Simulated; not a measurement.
# CaMg2PN (built on the sites of a database entry of CaMg2N2): phonons up a ladder of methods, part 3 of 3

Wanted: the same phonon run on CaMg2PN (built on the sites of a database entry of CaMg2N2) at several levels of theory.

DFT PBEsol, scalar-relativistic, plane waves, PAW (the session's first sound run).

So far, highest optical mode at the zone centre (no LO-TO term) (cm⁻¹): step 5 (phonons at this level, cutoff 420 eV, task phonons by …, PBEsol, PAW) 420; step 7 (LDA, PAW, cell volume -3.6 %) 435.

The structure was built from a prototype and need not be the compound's stable phase.

**9. Phonons at this level, cutoff 420 eV, task phonons by linear response (run 3)**

Level of this step: DFT PBE, scalar-relativistic, plane waves, PAW.

Phonons at this level's own cell.

Input file input.yaml:

```yaml
crystal:
  lattice:
    - [3.9297128897, 0.0, 0.0]
    - [-1.9648564448, 3.4032311921, 0.0]
    - [0.0, 0.0, 6.5501610572]
  atoms:
    - { symbol: Ca, position: [0.0, 0.0, 0.5197352562] }
    - { symbol: Mg, position: [0.3333333333, 0.6666666667, 0.8418110133] }
    - { symbol: Mg, position: [0.6666666667, 0.3333333333, 0.1065495767] }
    - { symbol: P, position: [0.3333333333, 0.6666666667, 0.2563066416] }
    - { symbol: "N", position: [0.6666666667, 0.3333333333, 0.775597512] }
kpoints:
  mp_grid: { grid: [9, 9, 4] }
hamiltonian:
  xc: pbe
scf:
  occupations: { method: fixed }
output:
  eigenvalues: true
phonons:
  method: dfpt
  dielectric: true
  rigid_motions: translations
```

On the command line:

```console
> dft run input.yaml --threads 8 --pin off --max-ram 14336MiB --backend cpu --events-out ev --progress --plain --runs-dir out
```

Numbers of over 12 decimals in the logs are rounded to 6 here.

Output:

```text
[...]
Crystal: 5 atoms, lattice volume = 87.600 Å³
Basis set: ecut = 420 eV, 1761 PW (Γ), exchange–correlation on 54×54×90 points (8 copies of the dense FFT grid, shifted against one another)
Bands: 25, of which v1, the nominal top of the filled ones, is band 20 counted from 1 (19 counted from 0)
Symmetry: 6 space group operations
k-points: 95 of 324 (irreducible under 2 space group operations, time reversal used)
[...]
ω (cm⁻¹)  modes    IR ((D/Å)²/amu)
[...]
optical modes at Γ + LO–TO along q̂ = [0.0000, 1.0000, 0.0000]:
      ω (cm⁻¹)  modes    IR ((D/Å)²/amu)
[...]
optical modes at Γ + LO–TO along q̂ = [0.0000, 0.0000, 1.0000]:
      ω (cm⁻¹)  modes    IR ((D/Å)²/amu)
[...]
300.03      1             5.2443
        350.98      1             1.1298
        376.96      2            16.8034
        483.72      1            26.9654
[key lines of the parts left out:]
SCF converged after 10 iterations
Free energy (F): -6807.810429 eV
Fermi energy:    7.127483 eV
```

Run time: 54 s. Hardware: 8 threads of Arm Neoverse V2, shared host; peak memory 1.7 GiB.

Without the LO-TO term. Patterns of degenerate modes are one choice out of their space. The modes at Γ (shares of kinetic energy by element, %):

| mode | frequency (cm⁻¹) | symmetry | Ca % | Mg % | P % | N % |
| --- | --- | --- | --- | --- | --- | --- |
| 1 | 0.0 | acoustic | 30 | 36 | 23 | 10 |
| 2 | 0.0 | acoustic | 30 | 36 | 23 | 10 |
| 3 | 0.0 | acoustic | 30 | 36 | 23 | 10 |
| 4 | 159.9 | E | 61 | 14 | 1 | 24 |
| 5 | 159.9 | E | 61 | 14 | 1 | 24 |
| 6 | 215.5 | E | 5 | 43 | 37 | 15 |
| 7 | 215.5 | E | 5 | 43 | 37 | 15 |
| 8 | 232.2 | A1 | 43 | 12 | 35 | 10 |
| 9 | 268.4 | E | 3 | 47 | 0 | 50 |
| 10 | 268.4 | E | 3 | 47 | 0 | 50 |
| 11 | 285.8 | A1 | 23 | 56 | 12 | 9 |
| 12 | 345.4 | A1 | 0 | 73 | 25 | 2 |
| 13 | 377.0 | E | 0 | 60 | 39 | 0 |
| 14 | 377.0 | E | 0 | 60 | 39 | 0 |
| 15 | 413.0 | A1 | 4 | 22 | 4 | 69 |

The highest optical mode at the zone centre (no LO-TO term) is 413.0 cm⁻¹, -7.1 cm⁻¹ against the base run, at a volume +3.1 % from the base. Acoustic zeros apart, the lowest mode solved is real, 160 cm⁻¹.

The log warns of the k mesh: “the force constants stand on the 9×9×4 k-mesh, whose period is 9.07 times the interband length at k = (0.0000, 0.0000, 0.0000), direct gap 0.770 eV, under 14: take them and everything formed from them as unconverged”.

**10. Relaxation at the next level, cutoff 500 eV, level r2SCAN, PAW**

The meta-GGA r2SCAN uses the kinetic energy density and often gives cells nearer experiment than a GGA. The cell is relaxed at this level first, starting from the base cell; the level goes from PBEsol, PAW to r2SCAN, PAW, with a cutoff of 500 eV.

This step: DFT r2SCAN, scalar-relativistic, plane waves, PAW.

Input file input.yaml:

```yaml
crystal:
  lattice:
    - [3.8940244175, 0.0, 0.0]
    - [-1.9470122087, 3.3723240685, 0.0]
    - [0.0, 0.0, 6.469181599]
  atoms:
    - { symbol: Ca, position: [0.0, 0.0, 0.5211725494] }
    - { symbol: Mg, position: [0.3333333333, 0.6666666667, 0.8402146906] }
    - { symbol: Mg, position: [0.6666666667, 0.3333333333, 0.1066251025] }
    - { symbol: P, position: [0.3333333333, 0.6666666667, 0.258564674] }
    - { symbol: "N", position: [0.6666666667, 0.3333333333, 0.7734229833] }
kpoints:
  mp_grid: { grid: [9, 9, 4] }
hamiltonian:
  xc: r2scan
scf:
  occupations: { method: fixed }
output:
  forces: true
  stress: true
  eigenvalues: true
relax:
  adjacent_minimum: "off"
  f_tol: 0.001
  max_steps: 60
  cell: { stress_tol: 0.01 }
```

Output:

```text
[...]
Crystal: 5 atoms, lattice volume = 84.953 Å³
Basis set: ecut = 500 eV, 2153 PW (Γ), exchange–correlation on 120×120×192 points (64 copies of the dense FFT grid, shifted against one another)
Bands: 25, of which v1, the nominal top of the filled ones, is band 20 counted from 1 (19 counted from 0)
Symmetry: 6 space group operations
[...]
cell:  # Å, volume = 86.0846 Å³
    - [3.908377, -2.89739021641727e-11, 0]
    - [-1.954188, 3.384754, 0]
    - [0, 0, 6.507314]
  atoms:
    - { symbol: Ca, position: [0, 0, 0.521118] }
    - { symbol: Mg, position: [0.333333, 0.666667, 0.842343] }
    - { symbol: Mg, position: [0.666667, 0.333333, 0.106046] }
    - { symbol: P, position: [0.333333, 0.666667, 0.254768] }
    - { symbol: N, position: [0.666667, 0.333333, 0.775725] }
[key lines of the parts left out:]
SCF converged after 6 iterations
Free energy (F): -6822.905670 eV
Fermi energy:    7.183602 eV
P = ⅓ Tr σ = -0.0017 GPa (-0.017 kbar)
```

It took 18 s on 8 threads; peak memory 0.67 GiB.

Relaxation path:

```
step  energy less that of the first step (eV)  largest force component (eV/Å)  pressure (GPa)  volume (Å³)
   1                                   0.0000                          0.2097            0.85        84.95
   2                                   0.0015                          0.1886           -0.68        87.10
   3                                  -0.0064                          0.0311           -0.01        86.12
   4                                  -0.0065                          0.0133           -0.03        86.11
   5                                  -0.0065                          0.0039           -0.01        86.09
   6                                  -0.0065                          0.0010            0.00        86.08
  7*                                  -0.0067                          0.0010            0.00        86.08
```

Relaxation steps marked * repeat the geometry before them on a plane-wave basis chosen anew for their cell, so energy and pressure can jump there. Relaxation step 2 was tried and not accepted.

Forces are held to the 6 operations that the run works with; a distortion that breaks them can't arise in this run.

| conventional cell, symmetrised | before | after | change |
| --- | --- | --- | --- |
| a (Å) | 3.894 | 3.908 | +0.4 % |
| b (Å) | 3.894 | 3.908 | +0.4 % |
| c (Å) | 6.469 | 6.507 | +0.6 % |
| volume (Å³/atom) | 16.99 | 17.22 | +1.3 % |

The atoms that moved most (Å, as changes of fractional coordinates times the final cell):

| atom | dx | dy | dz | length |
| --- | --- | --- | --- | --- |
| P4 | 0.000 | 0.000 | -0.025 | 0.025 |
| N5 | 0.000 | 0.000 | 0.015 | 0.015 |
| Mg2 | 0.000 | 0.000 | 0.014 | 0.014 |

The relaxed structure:

```xyz
5
Lattice="3.9084 0.0000 0.0000 -1.9542 3.3848 0.0000 0.0000 0.0000 6.5073" Properties=species:S:1:pos:R:3 pbc="T T T"
Ca    0.0000    0.0000    3.3911
Mg    0.0000    2.2565    5.4814
Mg    1.9542    1.1283    0.6901
P     0.0000    2.2565    1.6579
N     1.9542    1.1283    5.0479
```

The volume is 17.22 Å³/atom, +1.3 % against the base level.

**11. Phonons at this level, cutoff 500 eV, task phonons by linear response**

Phonons at this level's own cell.

Input file input.yaml:

```yaml
crystal:
  lattice:
    - [3.9083769721, 0.0, 0.0]
    - [-1.954188486, 3.3847537454, 0.0]
    - [0.0, 0.0, 6.507313722]
  atoms:
    - { symbol: Ca, position: [0.0, 0.0, 0.52111813] }
    - { symbol: Mg, position: [0.3333333333, 0.6666666667, 0.8423434937] }
    - { symbol: Mg, position: [0.6666666667, 0.3333333333, 0.1060458877] }
    - { symbol: P, position: [0.3333333333, 0.6666666667, 0.2547677375] }
    - { symbol: "N", position: [0.6666666667, 0.3333333333, 0.7757247508] }
kpoints:
  mp_grid: { grid: [9, 9, 4] }
hamiltonian:
  xc: r2scan
scf:
  occupations: { method: fixed }
output:
  eigenvalues: true
phonons:
  method: dfpt
  dielectric: true
  rigid_motions: translations
```

Output:

```text
[...]
Crystal: 5 atoms, lattice volume = 86.085 Å³
Basis set: ecut = 500 eV, 2189 PW (Γ), exchange–correlation on 240×240×384 points (512 copies of the dense FFT grid, shifted against one another)
Bands: 25, of which v1, the nominal top of the filled ones, is band 20 counted from 1 (19 counted from 0)
Symmetry: 6 space group operations
k-points: 95 of 324 (irreducible under 2 space group operations, time reversal used)
[...]
ω (cm⁻¹)  modes    IR ((D/Å)²/amu)
[...]
optical modes at Γ + LO–TO along q̂ = [0.0000, 1.0000, 0.0000]:
      ω (cm⁻¹)  modes    IR ((D/Å)²/amu)
[...]
optical modes at Γ + LO–TO along q̂ = [0.0000, 0.0000, 1.0000]:
      ω (cm⁻¹)  modes    IR ((D/Å)²/amu)
[...]
315.92      1             4.3909
        369.61      1             1.2386
        394.33      2            16.9206
        519.00      1            27.1994
[key lines of the parts left out:]
SCF converged after 10 iterations
Free energy (F): -6822.905763 eV
Fermi energy:    7.183602 eV
```

The job ended after 3.4 min (8 threads; peak memory 5.7 GiB).

Without the LO-TO term. Patterns of degenerate modes are one choice out of their space. The modes at Γ (shares of kinetic energy by element, %):

```
mode  frequency (cm⁻¹)  symmetry  Ca %  Mg %  P %  N %
   1               0.0  acoustic    30    36   23   10
   2               0.0  acoustic    30    36   23   10
   3               0.0  acoustic    30    36   23   10
   4             171.3         E    63    15    1   21
   5             171.3         E    63    15    1   21
   6             226.8         E     4    45   36   15
   7             226.8         E     4    45   36   15
   8             246.9        A1    44    12   35    9
   9             280.5         E     2    44    0   54
  10             280.5         E     2    44    0   54
  11             299.6        A1    23    58   12    8
  12             362.3        A1     0    74   25    1
  13             394.3         E     0    60   39    0
  14             394.3         E     0    60   39    0
  15             438.1        A1     4    21    5   71
```

The highest optical mode at the zone centre (no LO-TO term) is 438.1 cm⁻¹, +18.0 cm⁻¹ against the base run, at a volume +1.3 % from the base. Acoustic zeros apart, the lowest mode solved is real, 171 cm⁻¹.

The log warns of the k mesh: “the force constants stand on the 9×9×4 k-mesh, whose period is 10.11 times the interband length at k = (0.0000, 0.0000, 0.0000), direct gap 1.304 eV, under 14: take them and everything formed from them as unconverged”.

**12. Relaxation at the next level, cutoff 500 eV, level r2SCAN+rVV10, PAW**

The meta-GGA r2SCAN uses the kinetic energy density and often gives cells nearer experiment than a GGA. The rVV10 kernel adds long-range dispersion to the meta-GGA, which matters where layers or molecules are weakly bound. The cell is relaxed at this level first, starting from the base cell; the level goes from PBEsol, PAW to r2SCAN+rVV10, PAW, with a cutoff of 500 eV. More than one thing changes, so a shift can't be laid on one alone.

This step: DFT r2SCAN+rVV10, scalar-relativistic, plane waves, PAW.

Input file input.yaml:

```yaml
crystal:
  lattice:
    - [3.8940244175, 0.0, 0.0]
    - [-1.9470122087, 3.3723240685, 0.0]
    - [0.0, 0.0, 6.469181599]
  atoms:
    - { symbol: Ca, position: [0.0, 0.0, 0.5211725494] }
    - { symbol: Mg, position: [0.3333333333, 0.6666666667, 0.8402146906] }
    - { symbol: Mg, position: [0.6666666667, 0.3333333333, 0.1066251025] }
    - { symbol: P, position: [0.3333333333, 0.6666666667, 0.258564674] }
    - { symbol: "N", position: [0.6666666667, 0.3333333333, 0.7734229833] }
kpoints:
  mp_grid: { grid: [9, 9, 4] }
hamiltonian:
  xc: r2scan
  dispersion: rvv10
scf:
  occupations: { method: fixed }
output:
  forces: true
  stress: true
  eigenvalues: true
relax:
  adjacent_minimum: "off"
  f_tol: 0.001
  max_steps: 60
  cell: { stress_tol: 0.01 }
```

Output:

```text
[...]
Crystal: 5 atoms, lattice volume = 84.953 Å³
Basis set: ecut = 500 eV, 2153 PW (Γ), exchange–correlation on 128×128×216 points (64 copies of the dense FFT grid, shifted against one another)
Bands: 25, of which v1, the nominal top of the filled ones, is band 20 counted from 1 (19 counted from 0)
Symmetry: 6 space group operations
[...]
cell:  # Å, volume = 85.4091 Å³
    - [3.899548, -2.8908453886975708e-11, 0]
    - [-1.949774, 3.377108, 0]
    - [0, 0, 6.485518]
  atoms:
    - { symbol: Ca, position: [0, 0, 0.521777] }
    - { symbol: Mg, position: [0.333333, 0.666667, 0.841966] }
    - { symbol: Mg, position: [0.666667, 0.333333, 0.106121] }
    - { symbol: P, position: [0.333333, 0.666667, 0.255299] }
    - { symbol: N, position: [0.666667, 0.333333, 0.774838] }
[key lines of the parts left out:]
SCF converged after 6 iterations
Free energy (F): -6820.637776 eV
Fermi energy:    7.261990 eV
P = ⅓ Tr σ = -0.0009 GPa (-0.009 kbar)
```

It took 25 s on 8 threads; peak memory 0.71 GiB.

The steps of the relaxation:

| step | energy less that of the first step (eV) | largest force component (eV/Å) | pressure (GPa) | volume (Å³) |
| --- | --- | --- | --- | --- |
| 1 | 0.0000 | 0.1934 | 0.28 | 84.95 |
| 2 | 0.0010 | 0.1329 | -0.54 | 86.10 |
| 3 | -0.0030 | 0.0395 | 0.04 | 85.40 |
| 4 | -0.0031 | 0.0199 | -0.03 | 85.43 |
| 5 | -0.0032 | 0.0022 | -0.01 | 85.41 |
| 6 | -0.0032 | 0.0016 | 0.00 | 85.41 |
| 7 | -0.0032 | 0.0001 | 0.00 | 85.41 |
| 8* | -0.0033 | 0.0001 | 0.00 | 85.41 |

Relaxation steps marked * repeat the geometry before them on a plane-wave basis chosen anew for their cell, so energy and pressure can jump there. Relaxation step 2 was tried and not accepted.

Forces are held to the 6 operations that the run works with; a distortion that breaks them can't arise in this run.

```
conventional cell, symmetrised  before  after  change
                         a (Å)   3.894  3.900  +0.1 %
                         b (Å)   3.894  3.900  +0.1 %
                         c (Å)   6.469  6.486  +0.3 %
              volume (Å³/atom)   16.99  17.08  +0.5 %
```

The atoms that moved most (Å, as changes of fractional coordinates times the final cell):

| atom | dx | dy | dz | length |
| --- | --- | --- | --- | --- |
| P4 | 0.000 | 0.000 | -0.021 | 0.021 |
| Mg2 | 0.000 | 0.000 | 0.011 | 0.011 |
| N5 | 0.000 | 0.000 | 0.009 | 0.009 |

Final coordinates:

```
Ca Mg P N
1.0
     3.89955    0.00000    0.00000
    -1.94977    3.37711    0.00000
     0.00000    0.00000    6.48552
Ca Mg P N
1 2 1 1
Direct
  0.00000 0.00000 0.52178
  0.33333 0.66667 0.84197
  0.66667 0.33333 0.10612
  0.33333 0.66667 0.25530
  0.66667 0.33333 0.77484
```

The volume is 17.08 Å³/atom, +0.5 % against the base level.

**13. Phonons at this level, cutoff 500 eV, task phonons by finite displacements**

Phonons at this level's own cell. They come from finite displacements.

Input file input.yaml:

```yaml
crystal:
  lattice:
    - [3.8995484911, 0.0, 0.0]
    - [-1.9497742455, 3.3771080566, 0.0]
    - [0.0, 0.0, 6.4855178517]
  atoms:
    - { symbol: Ca, position: [0.0, 0.0, 0.5217768008] }
    - { symbol: Mg, position: [0.3333333333, 0.6666666667, 0.8419657898] }
    - { symbol: Mg, position: [0.6666666667, 0.3333333333, 0.1061210117] }
    - { symbol: P, position: [0.3333333333, 0.6666666667, 0.2552986178] }
    - { symbol: "N", position: [0.6666666667, 0.3333333333, 0.7748377796] }
kpoints:
  mp_grid: { grid: [9, 9, 4] }
hamiltonian:
  xc: r2scan
  dispersion: rvv10
scf:
  occupations: { method: fixed }
output:
  eigenvalues: true
phonons:
  method: fd
  supercell: [1, 1, 1]
```

Output:

```text
[...]
Crystal: 5 atoms, lattice volume = 85.409 Å³
Basis set: ecut = 500 eV, 2153 PW (Γ), exchange–correlation on 256×256×432 points (512 copies of the dense FFT grid, shifted against one another)
Bands: 25, of which v1, the nominal top of the filled ones, is band 20 counted from 1 (19 counted from 0)
Symmetry: 6 space group operations
k-points: 43 of 324 (time reversal used)
[...]
largest difference from the sums on the solved wave vectors: F 4.14e-1 eV, S 6.73e-4 and C_V 2.58e-4 eV/K
  zero-point energy: 0.242281 eV/cell   skipped modes (ω ≤ 0): 3   left out of the sums: 6.17e-5 of the cell's modes: C_V's classical limit lies that fraction below 3 k_B per atom; for a crystal, a wire or a layer, F and S can be off by more, and a phonons.interpolated_qmesh denser along its periods is the remedy for the sampling
[key lines of the parts left out:]
SCF converged after 2 iterations
Free energy (F): -6820.637841 eV
Fermi energy:    7.261989 eV
```

Run time: 2.2 min. Hardware: 8 threads; peak memory 2.2 GiB.

Without the LO-TO term. Patterns of degenerate modes are one choice out of their space. Modes at Γ, with each element's share of the kinetic energy:

```csv
mode,frequency (cm⁻¹),symmetry,Ca %,Mg %,P %,N %
1,0.0,acoustic,30,36,23,10
2,0.0,acoustic,30,36,23,10
3,0.0,acoustic,30,36,23,10
4,176.0,E,63,15,1,20
5,176.0,E,63,15,1,20
6,228.0,E,4,45,36,15
7,228.0,E,4,45,36,15
8,251.0,A1,43,13,36,9
9,286.5,E,2,44,0,54
10,286.5,E,2,44,0,54
11,301.9,A1,24,57,11,8
12,364.3,A1,0,74,25,1
13,397.9,E,1,60,40,0
14,397.9,E,1,60,40,0
15,439.4,A1,3,20,5,71
```

The highest optical mode at the zone centre (no LO-TO term) is 439.4 cm⁻¹, +19.3 cm⁻¹ against the base run, at a volume +0.5 % from the base. Acoustic zeros apart, the lowest mode solved is real, 176 cm⁻¹.

**14. Side by side**

Times are for 8 threads of Arm Neoverse V2, shared host. Results by setting:

```
no.              level  highest optical mode at the zone centre (no LO-TO term) (cm⁻¹)  volume per atom (Å³)  lowest optical zone-centre mode (cm⁻¹)     time  memory (GiB)
  1        PBEsol, PAW                                                           420.1                 16.99                                   169.3     53 s           1.6
  2           LDA, PAW                                                           435.0                 16.37                                   176.8     71 s           2.4
  3           PBE, PAW                                                           413.0                 17.52                                   159.9     54 s           1.7
  4        r2SCAN, PAW                                                           438.1                 17.22                                   171.3  3.4 min           5.7
  5  r2SCAN+rVV10, PAW                                                           439.4                 17.08                                   176.0  2.2 min           2.2
```

**15. The ladder**

All rungs together, with their cost.

Cost is the CPU time of the rung's last relaxation and its phonon run, which differ in method or in what they compute, so the costs are not like for like. Ladder, by row:

| level | volume (Å³/atom) | gap on mesh (eV) | highest optical mode at Γ (cm⁻¹) | lowest solved mode, acoustic zeros apart (cm⁻¹) | highest frequency (cm⁻¹) | zero-point energy (eV/cell) | mean ε∞ | core-minutes |
| --- | --- | --- | --- | --- | --- | --- | --- | --- |
| PBEsol, PAW | 16.99 | 0.78 | 420.1 | 169.3 | – | – | 7.797 | 7 |
| LDA, PAW | 16.37 | 0.88 | 435 | 176.8 | – | – | 7.734 | 10.1 |
| PBE, PAW | 17.52 | 0.77 | 413 | 159.9 | – | – | 7.69 | 8 |
| r2SCAN, PAW | 17.22 | 1.304 | 438.1 | 171.3 | – | – | 6.637 | 28.5 |
| r2SCAN+rVV10, PAW | 17.08 | 1.29 | 439.4 | 176 | – | – | – | 20.3 |

**16. Summary of results**

| Property | Result |
| --- | --- |
| highest optical mode at the zone centre (no LO-TO term), PBEsol, PAW | 420 cm⁻¹ |
| highest optical mode at the zone centre (no LO-TO term), LDA, PAW | 435 cm⁻¹ |
| highest optical mode at the zone centre (no LO-TO term), PBE, PAW | 413 cm⁻¹ |
| highest optical mode at the zone centre (no LO-TO term), r2SCAN, PAW | 438 cm⁻¹ |
| highest optical mode at the zone centre (no LO-TO term), r2SCAN+rVV10, PAW | 439 cm⁻¹ |

Across the rungs the highest optical mode at the zone centre (no LO-TO term) spans 413 cm⁻¹ (PBE, PAW) to 439 cm⁻¹ (r2SCAN+rVV10, PAW), a spread of 6.3 % of the base value, while the cell spans 16.37 (LDA, PAW) to 17.52 Å³/atom (PBE, PAW). The phonon runs cost from 6.4 min (PBEsol, PAW) to 26 min (r2SCAN, PAW) of CPU time. The rungs differ in method, mesh or in what they compute (field response, Raman tensors), so these times are not like for like. The lowest optical mode at Γ spans 160 cm⁻¹ (PBE, PAW) to 177 cm⁻¹ (LDA, PAW). With the field response the log warns that the k mesh is coarse for the force constants too, so the frequencies may not be converged. The starting cell was built on a prototype and not taken from a measurement, so the phase need not exist. These are harmonic frequencies at zero temperature: anharmonic shifts, linewidths and thermal expansion are left out.

[Logs are printed without paths, hosts, clocks, repeated set-up lines and the standing remarks that a program may print on its own settings, such as how far it seeks lower states.]

[Hosts, paths, dates, database ids (printed as entryN), source tags and the programs' standing remarks are cut or masked in the printed files.]
